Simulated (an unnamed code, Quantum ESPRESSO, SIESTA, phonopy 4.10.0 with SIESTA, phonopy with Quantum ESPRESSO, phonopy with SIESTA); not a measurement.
# InH (Pm-3m): converging finite-displacement phonons, part 2 of 3

Which setting is enough for the force constants of InH (Pm-3m)?

Quantum ESPRESSO 7.5; DFT LDA, plane waves, GBRV ultrasoft pseudopotentials (first level; the others are named where they enter).

So far. Step 6 (Forces on displaced atoms, basis TZP): The largest force component is 0.020 eV/Å. Step 7 (Force constants by phonopy, basis TZP): The highest optical mode goes from 463i cm⁻¹ in the first run to 516i cm⁻¹ in the same cell.

The structure was built from a prototype and need not be the compound's stable phase.

## (8) The two compared: Quantum ESPRESSO LDA GBRV ultrasoft 40 (own cell) and SIESTA LDA TZP

Both runs label their modes, so like is set beside like.

Numbers from this step:

```
root-mean-square difference : 52.14 cm⁻¹
largest difference          : 52.14 cm⁻¹
```

Optical modes, paired by symmetry label. Frequencies side by side, by row:

```
q (reciprocal lattice)  mode  Quantum ESPRESSO LDA GBRV ultrasoft 40 (own cell) (cm⁻¹)  SIESTA LDA TZP (cm⁻¹)
                 0 0 0     1                                                    -463.4                 -515.5
                 0 0 0     2                                                    -463.4                 -515.5
                 0 0 0     3                                                    -463.4                 -515.5
```

The largest difference on the solved modes is 52.1 cm⁻¹, 11 % of the first level's largest frequency in size, on a mode that goes from 463i to 516i cm⁻¹.

## (9) Forces on displaced atoms, basis SZ

Strictly confined atomic orbitals (SZ) keep the basis small; forces then carry an error of the basis and a ripple from the real-space grid.

This step: DFT LDA, numerical atomic orbitals (SZ), PseudoDojo norm-conserving pseudopotentials converted to PSML (SIESTA 5.4.2).

Contents of forces.py:

```python
import os
import numpy as np
from ase.io import read, write
from ase.units import Rydberg
from ase.calculators.siesta import Siesta
from ase.calculators.siesta.parameters import Species
from glob import glob

def calculator(label):
    return Siesta(label='siesta', directory=label, command='mpirun -n 2 siesta < PREFIX.fdf > PREFIX.out', xc='PW92', basis_set='SZ',
                  energy_shift=0.02 * Rydberg, mesh_cutoff=800 * Rydberg, spin='non-polarized', pseudo_path=os.path.abspath('pseudo'), symlink_pseudos=True,
                  species=[Species(symbol=e, basis_set='SZ', pseudopotential=e + '.psml') for e in ['In', 'H']],
                  fdf_arguments={'kgrid.MonkhorstPack': ['14 0 0 0.0', '0 14 0 0.0', '0 0 14 0.0'], 'SCF.DM.Tolerance': 1e-6, 'MaxSCFIterations': 200, 'SCF.MustConverge': True,
                                 'ElectronicTemperature': '0.1 eV', 'SCF.Mixer.Weight': 0.2, 'SCF.Mixer.History': 8, 'Diag.ParallelOverK': True,
                                 'Grid.CellSampling': ['0.5 0.5 0.0', '0.5 0.0 0.5', '0.0 0.5 0.5']})

forces = []
for name in sorted(glob('POSCAR-*')):
    atoms = read(name, format='vasp')
    atoms.calc = calculator(name.replace('POSCAR', 'disp'))
    forces.append(atoms.get_forces())
    print(name, 'energy', round(atoms.get_potential_energy(), 6), 'eV  largest force', round(float(abs(forces[-1]).max()), 5), 'eV/A', flush=True)
np.save('forces.npy', np.array(forces))
```

Contents of POSCAR:

```
In H 
 1.0000000000000000
     3.0526773000000000    0.0000000000000000    0.0000000000000000
     0.0000000000000000    3.0526773000000000    0.0000000000000000
     0.0000000000000000    0.0000000000000000    3.0526773000000000
 In  H  
   1   1
Direct
  0.0000000000000000  0.0000000000000000  0.0000000000000000
  0.5000000000000000  0.5000000000000000  0.5000000000000000
```

Contents of displace.py:

```python
import phonopy
from phonopy.interface.calculator import read_crystal_structure, write_supercells_with_displacements

cell, info = read_crystal_structure('POSCAR', interface_mode='vasp')
ph = phonopy.Phonopy(cell, supercell_matrix=[1, 1, 1], primitive_matrix='P')
ph.generate_displacements(distance=0.02)
write_supercells_with_displacements('vasp', ph.supercell, ph.supercells_with_displacements)
ph.save('phonopy_disp.yaml')
print(len(ph.supercells_with_displacements), 'displaced supercells of', len(ph.supercell), 'atoms')
```

On the command line:

```
$ python displace.py
$ python forces.py
```

The log of the run:

```text
POSCAR-001 energy -1813.95051 eV  largest force 0.00683 eV/A
POSCAR-002 energy -1813.950509 eV  largest force 0.00665 eV/A
```

The largest force component is 0.0068 eV/Å.

## (10) Force constants by phonopy, basis SZ

Contents of phonons.py:

```python
import numpy as np
import phonopy

ph = phonopy.load('phonopy_disp.yaml', produce_fc=False, is_nac=False)
f = np.load('forces.npy')
ph.forces = f - f.mean(axis=1, keepdims=True)
ph.produce_force_constants()
ph.symmetrize_force_constants()
ph.run_qpoints([[0, 0, 0]])
print('THz', np.round(ph.qpoints.frequencies[0], 3))
ph.set_irreps([0, 0, 0], degeneracy_tolerance=0.05)
ph.show_irreps()
```

On the command line:

```
$ python phonons.py
```

The log of the run:

```text
THz [-9.035 -9.035 -9.035  0.     0.     0.   ]

-------------------------------
  Irreducible representations
-------------------------------
q-point: [0. 0. 0.]
Point group: m-3m
Point group at q-point: m-3m

Original rotation matrices:

     1         2         3         4         5         6
 --------  --------  --------  --------  --------  --------
  1  0  0  -1  0  0   0 -1  0   0  1  0  -1  0  0   1  0  0
  0  1  0   0 -1  0   1  0  0  -1  0  0   0 -1  0   0  1  0
  0  0  1   0  0 -1   0  0  1   0  0 -1   0  0  1   0  0 -1

     7         8         9        10        11        12
 --------  --------  --------  --------  --------  --------
[...]
13        14        15        16        17        18
 --------  --------  --------  --------  --------  --------
[...]
37        38        39        40        41        42
[...]
43        44        45        46        47        48
[...]
Transformation matrix:

 1.000  0.000  0.000
 0.000  1.000  0.000
 0.000  0.000  1.000

[...]
C4        S4       C4^2       sgh       C2        sgd
[...]
C4^2       sgh       C2        sgd       C3        S6
[...]
C2        sgd       C3        S6        C4        S4
[...]
C3        S6        C2        sgd       C3        S6
[...]
C4        S4        C3        S6        C4        S4
[...]
C3        S6        C2        sgd       C3        S6
 --------  --------  --------  --------  --------  --------
[...]
C2        sgd       C3        S6        C4        S4
 --------  --------  --------  --------  --------  --------
[...]
0  0 -1   0  0  1   0  0 -1   0  0  1   0  0 -1   0  0  1
  0 -1  0   0  1  0  -1  0  0   1  0  0   0  1  0   0 -1  0

Character table:

  1 (  -9.035): T1u
    ( 3,   0.0) ( 3, 180.0) ( 1,   0.0) ( 1, 180.0) ( 1, 180.0) ( 1,   0.0)
    ( 1,   0.0) ( 1, 180.0) ( 1, 180.0) ( 1,   0.0) ( 1, 180.0) ( 1,   0.0)
    ( 1, 180.0) ( 1,   0.0) ( 1, 180.0) ( 1,   0.0) ( 0,   0.0) ( 0,   0.0)
[...]
4 (   0.000): T1u
[...]
( 0,   0.0) ( 0,   0.0) ( 1, 180.0) ( 1,   0.0) ( 0,   0.0) ( 0,   0.0)
    ( 1, 180.0) ( 1,   0.0) ( 0,   0.0) ( 0,   0.0) ( 1,   0.0) ( 1, 180.0)
```

The highest optical mode goes from 463i cm⁻¹ in the first run to 301i cm⁻¹ in the same cell.

## (11) Side by side: Quantum ESPRESSO LDA GBRV ultrasoft 40 (own cell) and SIESTA LDA SZ

Numbers from this step:

```
root-mean-square difference : 162.0 cm⁻¹
largest difference          : 162.0 cm⁻¹
```

Optical modes, paired by symmetry label. Frequencies side by side, by row:

```
q (reciprocal lattice)  mode  Quantum ESPRESSO LDA GBRV ultrasoft 40 (own cell) (cm⁻¹)  SIESTA LDA SZ (cm⁻¹)
                 0 0 0     1                                                    -463.4                -301.4
                 0 0 0     2                                                    -463.4                -301.4
                 0 0 0     3                                                    -463.4                -301.4
```

The largest difference on the solved modes is 162.0 cm⁻¹, 35 % of the first level's largest frequency in size, on a mode that goes from 463i to 301i cm⁻¹.

## (12) Forces on displaced atoms, basis SZP

Strictly confined atomic orbitals (SZP) keep the basis small; forces then carry an error of the basis and a ripple from the real-space grid.

This step: DFT LDA, numerical atomic orbitals (SZP), PseudoDojo norm-conserving pseudopotentials converted to PSML (SIESTA 5.4.2).

forces.py, as its differences from that of step 9:

```diff
@@ -9,5 +9,5 @@
 def calculator(label):
-    return Siesta(label='siesta', directory=label, command='mpirun -n 2 siesta < PREFIX.fdf > PREFIX.out', xc='PW92', basis_set='SZ',
+    return Siesta(label='siesta', directory=label, command='mpirun -n 2 siesta < PREFIX.fdf > PREFIX.out', xc='PW92', basis_set='SZP',
                   energy_shift=0.02 * Rydberg, mesh_cutoff=800 * Rydberg, spin='non-polarized', pseudo_path=os.path.abspath('pseudo'), symlink_pseudos=True,
-                  species=[Species(symbol=e, basis_set='SZ', pseudopotential=e + '.psml') for e in ['In', 'H']],
+                  species=[Species(symbol=e, basis_set='SZP', pseudopotential=e + '.psml') for e in ['In', 'H']],
                   fdf_arguments={'kgrid.MonkhorstPack': ['14 0 0 0.0', '0 14 0 0.0', '0 0 14 0.0'], 'SCF.DM.Tolerance': 1e-6, 'MaxSCFIterations': 200, 'SCF.MustConverge': True,
```

POSCAR is that of step 9.

displace.py is that of step 9.

On the command line:

```
$ python displace.py
$ python forces.py
```

The log of the run:

```text
POSCAR-001 energy -1815.51867 eV  largest force 0.01686 eV/A
POSCAR-002 energy -1815.518668 eV  largest force 0.01691 eV/A
```

The largest force component is 0.017 eV/Å.

## (13) Force constants by phonopy, basis SZP

phonons.py is that of step 10.

On the command line:

```
$ python phonons.py
```

The log of the run:

```text
THz [-14.323 -14.323 -14.323  -0.     -0.      0.   ]

-------------------------------
  Irreducible representations
-------------------------------
q-point: [0. 0. 0.]
Point group: m-3m
Point group at q-point: m-3m

Original rotation matrices:

     1         2         3         4         5         6
 --------  --------  --------  --------  --------  --------
  1  0  0  -1  0  0   0 -1  0   0  1  0  -1  0  0   1  0  0
  0  1  0   0 -1  0   1  0  0  -1  0  0   0 -1  0   0  1  0
  0  0  1   0  0 -1   0  0  1   0  0 -1   0  0  1   0  0 -1

     7         8         9        10        11        12
 --------  --------  --------  --------  --------  --------
[...]
13        14        15        16        17        18
 --------  --------  --------  --------  --------  --------
[...]
37        38        39        40        41        42
[...]
43        44        45        46        47        48
[...]
Transformation matrix:

 1.000  0.000  0.000
 0.000  1.000  0.000
 0.000  0.000  1.000

[...]
C4        S4       C4^2       sgh       C2        sgd
[...]
C4^2       sgh       C2        sgd       C3        S6
[...]
C2        sgd       C3        S6        C4        S4
[...]
C3        S6        C2        sgd       C3        S6
[...]
C4        S4        C3        S6        C4        S4
[...]
C3        S6        C2        sgd       C3        S6
 --------  --------  --------  --------  --------  --------
[...]
C2        sgd       C3        S6        C4        S4
 --------  --------  --------  --------  --------  --------
[...]
0  0 -1   0  0  1   0  0 -1   0  0  1   0  0 -1   0  0  1
  0 -1  0   0  1  0  -1  0  0   1  0  0   0  1  0   0 -1  0

Character table:

  1 ( -14.323): T1u
    ( 3,   0.0) ( 3, 180.0) ( 1,   0.0) ( 1, 180.0) ( 1, 180.0) ( 1,   0.0)
    ( 1,   0.0) ( 1, 180.0) ( 1, 180.0) ( 1,   0.0) ( 1, 180.0) ( 1,   0.0)
    ( 1, 180.0) ( 1,   0.0) ( 1, 180.0) ( 1,   0.0) ( 0,   0.0) ( 0,   0.0)
[...]
4 (  -0.000): T1u
[...]
( 0,   0.0) ( 0,   0.0) ( 1, 180.0) ( 1,   0.0) ( 0,   0.0) ( 0,   0.0)
    ( 1, 180.0) ( 1,   0.0) ( 0,   0.0) ( 0,   0.0) ( 1,   0.0) ( 1, 180.0)
```

The highest optical mode goes from 463i cm⁻¹ in the first run to 478i cm⁻¹ in the same cell.

## (14) The two compared: Quantum ESPRESSO LDA GBRV ultrasoft 40 (own cell) and SIESTA LDA SZP

Numbers from this step:

- root-mean-square difference: 14.41 cm⁻¹
- largest difference: 14.41 cm⁻¹

Optical modes, paired by symmetry label. Frequencies side by side, by row:

```
q (reciprocal lattice)  mode  Quantum ESPRESSO LDA GBRV ultrasoft 40 (own cell) (cm⁻¹)  SIESTA LDA SZP (cm⁻¹)
                 0 0 0     1                                                    -463.4                 -477.8
                 0 0 0     2                                                    -463.4                 -477.8
                 0 0 0     3                                                    -463.4                 -477.8
```

The largest difference on the solved modes is 14.4 cm⁻¹, 3.1 % of the first level's largest frequency in size, on a mode that goes from 463i to 478i cm⁻¹.

## (15) Displaced cells, basis DZ

Strictly confined atomic orbitals (DZ) keep the basis small; forces then carry an error of the basis and a ripple from the real-space grid.

This step: DFT LDA, numerical atomic orbitals (DZ), PseudoDojo norm-conserving pseudopotentials converted to PSML (SIESTA 5.4.2).

forces.py, as its differences from that of step 12:

```diff
@@ -9,5 +9,5 @@
 def calculator(label):
-    return Siesta(label='siesta', directory=label, command='mpirun -n 2 siesta < PREFIX.fdf > PREFIX.out', xc='PW92', basis_set='SZP',
+    return Siesta(label='siesta', directory=label, command='mpirun -n 2 siesta < PREFIX.fdf > PREFIX.out', xc='PW92', basis_set='DZ',
                   energy_shift=0.02 * Rydberg, mesh_cutoff=800 * Rydberg, spin='non-polarized', pseudo_path=os.path.abspath('pseudo'), symlink_pseudos=True,
-                  species=[Species(symbol=e, basis_set='SZP', pseudopotential=e + '.psml') for e in ['In', 'H']],
+                  species=[Species(symbol=e, basis_set='DZ', pseudopotential=e + '.psml') for e in ['In', 'H']],
                   fdf_arguments={'kgrid.MonkhorstPack': ['14 0 0 0.0', '0 14 0 0.0', '0 0 14 0.0'], 'SCF.DM.Tolerance': 1e-6, 'MaxSCFIterations': 200, 'SCF.MustConverge': True,
```

POSCAR is that of step 12.

displace.py is that of step 12.

On the command line:

```
$ python displace.py
$ python forces.py
```

The log of the run:

```text
POSCAR-001 energy -1814.894852 eV  largest force 0.0057 eV/A
POSCAR-002 energy -1814.894852 eV  largest force 0.0056 eV/A
```

Hardware: 2 MPI ranks.

The largest force component is 0.0057 eV/Å.

## (16) Force constants by phonopy, basis DZ

phonons.py is that of step 13.

On the command line:

```
$ python phonons.py
```

The log of the run:

```text
THz [-8.292 -8.292 -8.292  0.     0.     0.   ]

-------------------------------
  Irreducible representations
-------------------------------
q-point: [0. 0. 0.]
Point group: m-3m
Point group at q-point: m-3m

Original rotation matrices:

     1         2         3         4         5         6
 --------  --------  --------  --------  --------  --------
  1  0  0  -1  0  0   0 -1  0   0  1  0  -1  0  0   1  0  0
  0  1  0   0 -1  0   1  0  0  -1  0  0   0 -1  0   0  1  0
  0  0  1   0  0 -1   0  0  1   0  0 -1   0  0  1   0  0 -1

     7         8         9        10        11        12
 --------  --------  --------  --------  --------  --------
[...]
13        14        15        16        17        18
 --------  --------  --------  --------  --------  --------
[...]
37        38        39        40        41        42
[...]
43        44        45        46        47        48
[...]
Transformation matrix:

 1.000  0.000  0.000
 0.000  1.000  0.000
 0.000  0.000  1.000

[...]
C4        S4       C4^2       sgh       C2        sgd
[...]
C4^2       sgh       C2        sgd       C3        S6
[...]
C2        sgd       C3        S6        C4        S4
[...]
C3        S6        C2        sgd       C3        S6
[...]
C4        S4        C3        S6        C4        S4
[...]
C3        S6        C2        sgd       C3        S6
 --------  --------  --------  --------  --------  --------
[...]
C2        sgd       C3        S6        C4        S4
 --------  --------  --------  --------  --------  --------
[...]
0  0 -1   0  0  1   0  0 -1   0  0  1   0  0 -1   0  0  1
  0 -1  0   0  1  0  -1  0  0   1  0  0   0  1  0   0 -1  0

Character table:

  1 (  -8.292): T1u
    ( 3,   0.0) ( 3, 180.0) ( 1,   0.0) ( 1, 180.0) ( 1, 180.0) ( 1,   0.0)
    ( 1,   0.0) ( 1, 180.0) ( 1, 180.0) ( 1,   0.0) ( 1, 180.0) ( 1,   0.0)
    ( 1, 180.0) ( 1,   0.0) ( 1, 180.0) ( 1,   0.0) ( 0,   0.0) ( 0,   0.0)
[...]
4 (  -0.000): T1u
[...]
( 0,   0.0) ( 0,   0.0) ( 1, 180.0) ( 1,   0.0) ( 0,   0.0) ( 0,   0.0)
    ( 1, 180.0) ( 1,   0.0) ( 0,   0.0) ( 0,   0.0) ( 1,   0.0) ( 1, 180.0)
```

The highest optical mode goes from 463i cm⁻¹ in the first run to 277i cm⁻¹ in the same cell.

## (17) The two compared: Quantum ESPRESSO LDA GBRV ultrasoft 40 (own cell) and SIESTA LDA DZ

Numbers from this step:

- root-mean-square difference: 186.8 cm⁻¹
- largest difference: 186.8 cm⁻¹

Optical modes, paired by symmetry label. Frequencies side by side, by row:

```
q (reciprocal lattice)  mode  Quantum ESPRESSO LDA GBRV ultrasoft 40 (own cell) (cm⁻¹)  SIESTA LDA DZ (cm⁻¹)
                 0 0 0     1                                                    -463.4                -276.6
                 0 0 0     2                                                    -463.4                -276.6
                 0 0 0     3                                                    -463.4                -276.6
```

The largest difference on the solved modes is 186.8 cm⁻¹, 40 % of the first level's largest frequency in size, on a mode that goes from 463i to 277i cm⁻¹.

(Continued in part 3 of 3.)

[Host names and launcher messages were left out of these logs when they were recorded.]

[Logs are printed without paths, hosts, clocks, repeated set-up lines and the standing remarks that a program may print on its own settings, such as how far it seeks lower states.]

[Hosts, paths, dates, database ids (printed as entryN), source tags and the programs' standing remarks are cut or masked in the printed files.]
